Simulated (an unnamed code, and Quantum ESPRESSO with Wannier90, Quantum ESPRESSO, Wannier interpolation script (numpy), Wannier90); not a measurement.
## 2H PtTe2 monolayer: Hall conductivities by two programs

The same cell of 2H PtTe2 monolayer goes through two programs. Which numbers are robust?

Calculated with the unnamed code, and Quantum ESPRESSO with Wannier90; PBE, plane waves, spinors with spin–orbit coupling; Wannier interpolation.

## 1. Set-up

The cell holds 3 atoms: 1 Pt and 2 Te. Cell: a = 3.491 Å, b = 3.491 Å, c = 16.550 Å, α = 90.0°, β = 90.0°, γ = 120.0°. own sheet built from covalent radii, 13 A of vacuum; start for a relaxation. Vacuum lies along c.

 

## 2. Coarse relaxation

The built sheet is only a guess, so atoms and in-plane cell are relaxed first, cheaply: no spin–orbit coupling and a coarse mesh. The height of the cell is held.

input.yaml reads:

```yaml
crystal:
  lattice:
    - [3.49076, 0.0, 0.0]
    - [-1.74538, 3.023087, 0.0]
    - [0.0, 0.0, 16.55]
  atoms:
    - { symbol: Pt, position: [0.0, 0.0, 0.5] }
    - { symbol: Te, position: [0.33333333, 0.66666667, 0.60721453] }
    - { symbol: Te, position: [0.33333333, 0.66666667, 0.39278547] }
kpoints:
  mp_grid: { grid: [6, 6, 1] }
scf:
  occupations: { method: fermi_dirac, width: 0.05 }
  max_iter: 100
hamiltonian:
  xc: pbe
relax:
  adjacent_minimum: "off"
  f_tol: 0.05
  max_steps: 40
  cell: { fix: [c, alpha, beta] }
```

Started as:

```console
$ dft run input.yaml --threads 4 --pin off --max-ram 10240MiB --backend cpu --events-out ev --progress --plain --runs-dir out
```

Numbers of over 12 decimals in the logs are rounded to 6 here.

Output:

```text
Engine: dft, aarch64-unknown-linux-gnu
Pseudopotentials: kind: paw
Pseudopotential: Pt, paw, valence charge 18, recommended cutoff 420 eV (normal), Pt.paw
Pseudopotential: Te, paw, valence charge 16, recommended cutoff 420 eV (normal), Te.paw
Functional definition: PBE
  parameter kappa = 0.804
  parameter beta = 0.066725
  exchange = pbe_x(kappa = kappa, mu = beta*pi^2/3)
[...]
F+E_penalty+E_count = -26483.13173017 eV   max|allowed force component| = 3.544e-3 eV/Å   (the final SCF, on the basis selected at the relaxed cell)
  cell:  # Å, volume = 214.4349 Å³
    - [3.867973, 4.187907296246811e-17, 0]
    - [-1.933987, 3.349763, 0]
    - [0, 0, 16.55]
  atoms:
    - { symbol: Pt, position: [3.700743442989876e-17, 3.289549685743082e-17, 0.5] }
    - { symbol: Te, position: [0.333333, 0.666667, 0.595096] }
    - { symbol: Te, position: [0.333333, 0.666667, 0.404904] }
[key lines of the parts left out:]
SCF converged after 7 iterations
Free energy (F): -26483.131730 eV
Fermi energy:    1.975456 eV
P = ⅓ Tr σ = 0.0228 GPa (0.228 kbar)
```

The job ended after 6.1 s (4 threads of Arm Neoverse V2, shared host; peak memory 0.43 GiB; 21 s of CPU time).

Step by step:

| step | energy less that of the first step (eV) | largest force component (eV/Å) | pressure (GPa) | volume (Å³) |
| --- | --- | --- | --- | --- |
| 1 | 0.0000 | 0.4617 | 3.61 | 174.65 |
| 2 | -0.2327 | 0.9265 | -0.81 | 192.51 |
| 3 | -0.4606 | 0.1845 | -0.20 | 210.81 |
| 4 | -0.4648 | 0.0612 | 0.07 | 213.91 |
| 5 | -0.4653 | 0.0023 | -0.01 | 213.25 |
| 6* | -0.4737 | 0.0025 | 0.07 | 213.25 |
| 7 | -0.4741 | 0.0036 | 0.02 | 214.43 |
| 8* | -0.4742 | 0.0035 | 0.02 | 214.43 |

Relaxation steps marked * repeat the geometry before them on a plane-wave basis chosen anew for their cell, so energy and pressure can jump there.

The run keeps the 12 symmetry operations that it works with, so distortions that break them were not tested.

| cell as run | before | after | change |
| --- | --- | --- | --- |
| a (Å) | 3.491 | 3.868 | +10.8 % |
| b (Å) | 3.491 | 3.868 | +10.8 % |

The atoms that moved most (Å, along periodic axes as changes of fractional coordinates times the final cell, across vacuum about the mean position):

| atom | dx | dy | dz | length |
| --- | --- | --- | --- | --- |
| Te2 | 0.000 | 0.000 | -0.201 | 0.201 |
| Te3 | 0.000 | 0.000 | 0.201 | 0.201 |

Final coordinates:

```xyz
3
Lattice="3.8680 0.0000 0.0000 -1.9340 3.3498 0.0000 0.0000 0.0000 16.5500" Properties=species:S:1:pos:R:3
Pt    0.0000    0.0000    8.2750
Te    0.0000    2.2332    9.8488
Te    0.0000    2.2332    6.7012
```

## 3. Relaxation

A finer mesh and a tighter force limit finish the relaxation; a new start also renews the basis for the changed cell.

input.yaml reads:

```yaml
crystal:
  lattice:
    - [3.867973248, 0.0, 0.0]
    - [-1.933986624, 3.3497630939, 0.0]
    - [0.0, 0.0, 16.55]
  atoms:
    - { symbol: Pt, position: [0.0, 0.0, 0.5] }
    - { symbol: Te, position: [0.3333333333, 0.6666666667, 0.5950959758] }
    - { symbol: Te, position: [0.3333333333, 0.6666666667, 0.4049040242] }
kpoints:
  mp_grid: { grid: [7, 7, 1] }
scf:
  occupations: { method: fermi_dirac, width: 0.05 }
  max_iter: 100
hamiltonian:
  xc: pbe
relax:
  adjacent_minimum: "off"
  f_tol: 0.01
  max_steps: 60
  cell: { fix: [c, alpha, beta] }
```

Output:

```text
[...]
Crystal: 3 atoms, lattice volume = 214.435 Å³
Basis set: ecut = 420 eV, 4243 PW (Γ), exchange–correlation on 54×54×240 points (8 copies of the dense FFT grid, shifted against one another)
Bands: 30, of which v1, the nominal top of the filled ones, is band 25 counted from 1 (24 counted from 0)
Symmetry: 12 space group operations
[...]
k-points: 8 of 49 (time reversal used)
[...]
0.000000       0.000000       0.001707
  P = ⅓ Tr σ = 0.0115 GPa (0.115 kbar)
--- Relaxed structure (4 steps of the walk, 4 accepted, 1 SCFs on fresh bases) ---
[...]
cell:  # Å, volume = 218.0414 Å³
    - [3.900364, 0.0, 0]
    - [-1.950182, 3.377815, 0]
    - [0, 0, 16.55]
  atoms:
    - { symbol: Pt, position: [0, -2.878355989888599e-17, 0.5] }
    - { symbol: Te, position: [0.333333, 0.666667, 0.593488] }
    - { symbol: Te, position: [0.333333, 0.666667, 0.406512] }
[key lines of the parts left out:]
SCF converged after 6 iterations
Free energy (F): -26483.137881 eV
Fermi energy:    1.951902 eV
```

It took 4.1 s on 4 threads; peak memory 0.44 GiB.

Step by step:

| step | energy less that of the first step (eV) | largest force component (eV/Å) | pressure (GPa) | volume (Å³) |
| --- | --- | --- | --- | --- |
| 1 | 0.0000 | 0.1075 | 0.01 | 214.43 |
| 2 | -0.0004 | 0.2209 | 0.39 | 217.89 |
| 3 | -0.0044 | 0.0082 | 0.06 | 217.48 |
| 4 | -0.0045 | 0.0009 | 0.01 | 218.04 |
| 5* | -0.0048 | 0.0009 | 0.01 | 218.04 |

Relaxation steps marked * repeat the geometry before them on a plane-wave basis chosen anew for their cell, so energy and pressure can jump there.

The run keeps the 12 symmetry operations that it works with, so distortions that break them were not tested.

| cell as run | before | after | change |
| --- | --- | --- | --- |
| a (Å) | 3.868 | 3.900 | +0.8 % |
| b (Å) | 3.868 | 3.900 | +0.8 % |

The atoms that moved most (Å, along periodic axes as changes of fractional coordinates times the final cell, across vacuum about the mean position):

| atom | dx | dy | dz | length |
| --- | --- | --- | --- | --- |
| Te2 | 0.000 | 0.000 | -0.027 | 0.027 |
| Te3 | 0.000 | 0.000 | 0.027 | 0.027 |

The relaxed structure:

```cif
data_structure
_symmetry_space_group_name_H-M 'P 1'
_symmetry_Int_Tables_number 1
_cell_length_a 3.9004
_cell_length_b 3.9004
_cell_length_c 16.5500
_cell_angle_alpha 90.000
_cell_angle_beta 90.000
_cell_angle_gamma 120.000
_cell_volume 218.04
loop_
_atom_site_label
_atom_site_type_symbol
_atom_site_fract_x
_atom_site_fract_y
_atom_site_fract_z
_atom_site_occupancy
Pt1 Pt 0.00000 0.00000 0.50000 1
Te2 Te 0.33333 0.66667 0.59349 1
Te3 Te 0.33333 0.66667 0.40651 1
```

## 4. The state with spin–orbit coupling, the unnamed code

A spin Hall current needs spin–orbit coupling here, so the states are spinors from the start. The run fixes the density and the energy scale for the windows of the Wannier step. A path through the zone is solved too, as a test for the model.

input.yaml reads:

```yaml
crystal:
  lattice:
    - [3.9003642875, 0.0, 0.0]
    - [-1.9501821438, 3.377814557, 0.0]
    - [0.0, 0.0, 16.55]
  atoms:
    - { symbol: Pt, position: [0.0, 0.0, 0.5] }
    - { symbol: Te, position: [0.3333333333, 0.6666666667, 0.5934876339] }
    - { symbol: Te, position: [0.3333333333, 0.6666666667, 0.4065123661] }
kpoints:
  mp_grid: { grid: [6, 6, 1] }
  band_path:
    path:
      - [0.0, 0.0, 0.0]
      - [0.5, 0.0, 0.0]
      - [0.3333333333, 0.3333333333, 0.0]
      - [0.0, 0.0, 0.0]
    npoints: 15
scf:
  occupations: { method: fermi_dirac, width: 0.05 }
  n_extra_bands: 8
  max_iter: 120
hamiltonian:
  xc: pbe
magnetization:
  noncollinear: true
  spin_orbit: true
output:
  write_bands: true
  eigenvalues: true
checkpoint:
  write: ck
```

Output:

```text
[...]
non-collinear run that drives no moment, with spin-orbit: no starting moment large enough to seed its density (crystal.atoms[].spin), no starting occupations that ask for one, no magnetisation constraint and no magnetic field, so the semilocal B_xc is pinned to zero
Crystal: 3 atoms, lattice volume = 218.041 Å³
Basis set: ecut = 420 eV, 4315 PW (Γ)
[...]
k-point 0: bands = [... 46 lower, 2.4708, 2.4708, 2.7216, 2.7216, 2.9469, 2.9469, 3.2692, 3.2692, ... 4 higher]
  k-point 1: bands = [... 46 lower, 1.5715, 1.5715, 1.8805, 1.8805, 2.2305, 2.2305, 3.0399, 3.0399, ... 4 higher]
  k-point 2: bands = [... 46 lower, 0.3931, 0.3931, 0.9661, 0.9661, 2.5675, 2.5675, 3.1791, 3.1791, ... 4 higher]
  k-point 6: bands = [... 46 lower, -0.8615, -0.8519, 0.3461, 1.0082, 1.9616, 2.0139, 3.2663, 3.4279, ... 4 higher]
[key lines of the parts left out:]
SCF converged after 8 iterations
Magnetization: |M| = 0.0000 μB,  M = (+0.0000, +0.0000, +0.0000) μB
Free energy (F): -26523.172409 eV
Fermi energy:    1.950393 eV
```

Wall time 21 s (4 threads); peak memory 1.2 GiB; 84 s of CPU time.

Numbers from this step:

- Fermi energy: 1.950 eV

The run, held to time reversal, converged; its Fermi energy lies at 1.95 eV on this program's zero.

## 5. Topological invariants

The run restarts from the converged density, follows the filled states over planes of the zone, and reads parities where the symmetry of the state allows it.

input.yaml, the sections that differ from step 4:

```yaml
kpoints:
  mp_grid: { grid: [6, 6, 1] }
checkpoint:
  read: ck
output:
  topological_invariants: true
# crystal, scf, hamiltonian, magnetization: as in step 4
```

Output:

```text
[...]
Crystal: 3 atoms, lattice volume = 218.041 Å³
Basis set: ecut = 420 eV, 4315 PW (Γ)
Bands: 58, of which v1, the nominal top of the filled ones, is band 50 counted from 1 (49 counted from 0)
Symmetry: 12 space group operations + 12 with time reversal
[...]
k-points: 7 of 36 (time reversal used)
[...]
--- Topological invariants of the lowest 50 bands, as many as the electrons (of this functional, at the state reached) ---
  two sampled axes: the sheet's index is ν = 1
  bands 50 and 51 are separated throughout the plane, as estimated from the states at the SCF's k-points
  smallest direct gap kept (no minimum is searched for): 0.1021 eV, known to 9.6e-4 eV, at k = (0.1128, 0.7795, 0.0000) in reciprocal vectors
  plane       ν
  k3 = 0      1
[key lines of the parts left out:]
Converged-ψ floor refinement (derivative, response, wavefunction or occupation consumer): ⟨swp⟩=7.3  Hψ=2724  notcnv=0
SCF converged after 3 iterations
Magnetization: |M| = 0.0000 μB,  M = (+0.0000, +0.0000, +0.0000) μB
Free energy (F): -26523.172409 eV
Fermi energy:    1.950459 eV
```

It took 26 s on 4 threads; peak memory 1.4 GiB.

Planes of the zone:

| normal | place | result |
| --- | --- | --- |
| b3 | centre | ν = 1 |

The Z₂ index is 1: the filled bands are those of a quantum spin Hall system, with protected edge states across the direct gap. But these bands overlap the next ones in energy by 0.84 eV, so the system conducts: the index belongs to the lowest 50 bands, and no quantised response follows.

## 6. Wannier functions

The dense sums are done on a tight-binding model made from this coarse mesh. The frozen window covers the Fermi energy, where the model has to be best; the outer window reaches high to give the trial orbitals states to project on.

Trial orbitals: Pt 6s, Pt 5d, Te 5s and Te 5p (28 spinor functions). The windows are counted from the Fermi energy of the run before: outer to 10.0 eV above it, frozen to 1.7 eV.

input.yaml: that of step 5 with these lines changed.

```diff
@@ -23,2 +23,10 @@
 output:
-  topological_invariants: true
+  wannier:
+    kmesh: [4, 4, 1]
+    projections:
+      - { species: Pt, l: s, shell: 6 }
+      - { species: Pt, l: d, shell: 5 }
+      - { species: Te, l: s, shell: 5 }
+      - { species: Te, l: p, shell: 5 }
+    seedname: w
+    disentanglement: { window: [-11.71, 11.95], frozen_window: [-11.71, 3.65] }
```

Output:

```text
[...]
Crystal: 3 atoms, lattice volume = 218.041 Å³
Basis set: ecut = 420 eV, 4315 PW (Γ)
Bands: 58, of which v1, the nominal top of the filled ones, is band 50 counted from 1 (49 counted from 0)
Symmetry: 12 space group operations + 12 with time reversal
[...]
k-points: 7 of 36 (time reversal used)
Projection manifold: j_resolved (fully-relativistic pseudo-atomic orbitals)
[...]
k-point 0: bands = [... 46 lower, 2.4709, 2.4709, 2.7216, 2.7216, 2.9469, 2.9469, 3.2692, 3.2692, ... 4 higher]
  k-point 1: bands = [... 46 lower, 1.5716, 1.5716, 1.8805, 1.8805, 2.2306, 2.2306, 3.0400, 3.0400, ... 4 higher]
  k-point 2: bands = [... 46 lower, 0.3932, 0.3932, 0.9662, 0.9662, 2.5675, 2.5675, 3.1792, 3.1792, ... 4 higher]
  k-point 6: bands = [... 46 lower, -0.8614, -0.8517, 0.3462, 1.0083, 1.9617, 2.0139, 3.2664, 3.4280, ... 4 higher]
[key lines of the parts left out:]
SCF converged after 3 iterations
Magnetization: |M| = 0.0000 μB,  M = (+0.0000, +0.0000, +0.0000) μB
Free energy (F): -26523.172409 eV
Fermi energy:    1.950459 eV
```

It took 30 s on 4 threads; peak memory 1.3 GiB.

The run warns that some states missed the solver's threshold; the test on the path below shows whether that reached the model.

The run wrote the overlaps, projections and energies for the next step.

## 7. Sums over the zone

The spin Berry curvature peaks sharply where spin–orbit coupling splits states near the Fermi energy, so the sum is repeated on finer meshes, and a temperature smooths the occupation step.

A script picks the subspace from the projections, lowers the spread by a short descent, and takes spin and orbital operators from the orthonormalised projections. Pairs of states closer than 0.02 eV are damped in the spin and orbital sums (the key broadening serves the optics alone). Meshes are rounded to multiples of the Wannier mesh, and the results are averaged over the point group, which imposes its zeros and equalities. The tops of the windows are set anew from the energies on the Wannier mesh. The cell holds 16.6 Å along the normal, vacuum included. Logs give S/cm of that cell; tables and results give the sheet's conductance, and components with a current or field along the normal have no meaning.

berry.in reads:

```
seed = w
model = projections
fermi_energy = 1.95039
temperature = 300
threads = 4
electrons = 22
meshes = 48 48 1  104 104 1  156 156 1
reduce_mesh = true
outer_window = -11.71 11.63
frozen_window = -11.71 3.90
subspace_iterations = 15
spread_steps = 150
start = atomic
broadening = 0.1
plane = -0.5 -0.5 -0.0  1 0 0  0 1 0
plane_points = 61
node_window = 0.2
node_mesh = 14
bands_file = bands.tsv
path = 0 0 0  0.5 0 0  0.33333333 0.33333333 0  0 0 0
check_window = 1.5
```

Started as:

```console
$ python berry.py berry.in
```

Output:

```text
Wannier interpolation of Berry-phase quantities

 bands 82, functions 28, k-points 16 (4 4 1), neighbours 8
 states in the outer window: 48 to 53; frozen: 26 to 26
 subspace: Omega_I = 38.7169 A^2 after 15 iterations; least singular value of the projections 4.61e-01; spread descent 150 steps; share on the trial orbitals 0.9889
 total spread 46.4468 A^2
   n      centre (A)                     spread (A^2)
   1    0.0005    0.0160    8.2750     2.9525
   2    0.0001    0.0160    8.2750     2.9530
   3   -0.0004    0.0000    8.2743     1.1164
   4    0.0000   -0.0001    8.2750     1.1156
   5    0.0001   -0.0086    8.2750     1.1228
   6    0.0000   -0.0086    8.2750     1.1228
[...]
sums are averaged over 24 operations of the point group (12 with time reversal)
 Fermi level of the model for 22 electrons at 300 K: 2.0759 eV (+126 meV from the typed one)

 bands on the path within 1.5 eV of the Fermi level: miss against the run's own, r.m.s. 35.2 meV, largest 128 meV (622 levels)
 model ready after 2 s

 anomalous Hall conductivity at the Fermi level (S/cm)
   mesh            T = 0: yz          zx          xy    |  T: yz          zx          xy       seconds   points summed
   48   48    1          0.0         0.0         0.0  |         0.0         0.0         0.0       0.7      2304
  104  104    1          0.0         0.0         0.0  |         0.0         0.0         0.0       0.4      1120
  156  156    1          0.0         0.0         0.0  |         0.0         0.0         0.0       0.8      2352
 mesh 48 48 1: spin Hall z:xy x:yz y:zx      62.8     -14.8      60.5; orbital     761.8    -144.3     194.4; Nernst   0.000   0.000   0.000
 mesh 104 104 1: spin Hall z:xy x:yz y:zx      61.8     -14.3      62.0; orbital     764.3    -146.4     194.9; Nernst   0.000   0.000   0.000
 mesh 156 156 1: spin Hall z:xy x:yz y:zx      61.4     -14.3      62.1; orbital     764.2    -146.4     194.7; Nernst   0.000   0.000   0.000
 largest part removed by the averaging on the shifted mesh 48 48 1 (noise of model and mesh): ahc 7, shc 19, ohc 7

 at the Fermi level, T = 300 K: states below 22.000, density of states 3.056 /eV a cell
[...]
plasma energies xx yy zz (eV):    2.540    2.540    0.000
[...]
spin Hall conductivity ((hbar/e) S/cm); rows current, columns field
   x         0.0        0.0        0.0
             0.0        0.0      -14.3
             0.0      -62.1        0.0
   y         0.0        0.0       14.3
             0.0        0.0        0.0
            62.1        0.0        0.0
   z         0.0       61.4        0.0
           -61.4        0.0        0.0
             0.0        0.0        0.0
 orbital (atom-centred) Hall conductivity ((hbar/e) S/cm); rows current, columns field
   x         0.0        0.0        0.0
             0.0        0.0     -146.4
             0.0     -194.7        0.0
   y         0.0        0.0      146.4
             0.0        0.0        0.0
           194.7        0.0        0.0
   z         0.0      764.2        0.0
          -764.2        0.0        0.0
             0.0        0.0        0.0
[...]
curvature map on 61 x 61 points: largest |Omega| x y z (A^2)        2.3        2.4      104.9

 touching points of neighbouring bands within 0.2 eV: 2 found (0 s; the search isn't exhaustive)
    k (fractional)              lower band  E-EF (eV)  Chern number
  -0.2500   0.2500   0.0000       23       0.067 line or unresolved
   0.2500  -0.2500   0.0000       23       0.067 line or unresolved

 done after 6 s
```

Wall time 5.9 s (4 threads); peak memory 0.14 GiB; 12 s of CPU time.

Counting electrons on the dense mesh moves the Fermi energy by +126 meV from the typed one; the mesh and smearing of the self-consistent run and the miss of the model all enter. All sums of the script use the moved value.

The model follows the run's bands within 1.5 eV of the Fermi energy to 35 meV r.m.s. and 128 meV at worst, inside the 50 and 400 meV that were set as limits.

On the meshes from coarse to fine the spin Hall component z:xy at 300 K reads 0.268, 0.264 and 0.262 (hbar/e) e²/h. The last step changes it by under 1 %, so at the Fermi energy the sum has settled for this model.

T = 300 K, mesh [156, 156, 1]. Spin Hall conductivity, z:xy against shift of the Fermi energy, zero at the neutral filling:

shift of the Fermi energy (eV), spin Hall conductivity, z:xy ((hbar/e) e²/h) and a bar from the least value:
```
    -1.50       0.28 ######
    -1.35       0.12 ####
    -1.20      -0.08 ##
    -1.05      -0.24 
    -0.95      -0.15 #
    -0.80       0.06 ###
    -0.65       0.14 ####
    -0.50       0.15 ####
    -0.35       0.18 #####
    -0.20       0.41 #######
    -0.05       0.32 ######
     0.00       0.26 ######
     0.05       0.23 #####
     0.20       0.48 ########
     0.35       1.40 ###################
     0.50       1.70 ######################
     0.65       1.75 #######################
     0.80       1.83 ########################
     0.95       2.15 ###########################
     1.05       2.39 ##############################
     1.20       0.39 #######
     1.35      -0.04 ##
     1.50      -0.04 ##
```

(Part 1 of 2 ends here.)

[Logs and program files are shortened in this print: banners, set-up blocks, solver, clock and traceback lines can be left out without a mark of their own.]

[Logs are printed without paths, hosts, clocks, repeated set-up lines and the standing remarks that a program may print on its own settings, such as how far it seeks lower states.]

[Hosts, paths, dates, database ids (printed as entryN), source tags and the programs' standing remarks are cut or masked in the printed files.]

[Where a cell is said to come from a database of computed structures, the database is the Materials Project.]

[Lattice constants of own cells that a recipe calls measured were typed without a cited source.]

[This study's Quantum ESPRESSO runs used version 7.5.]
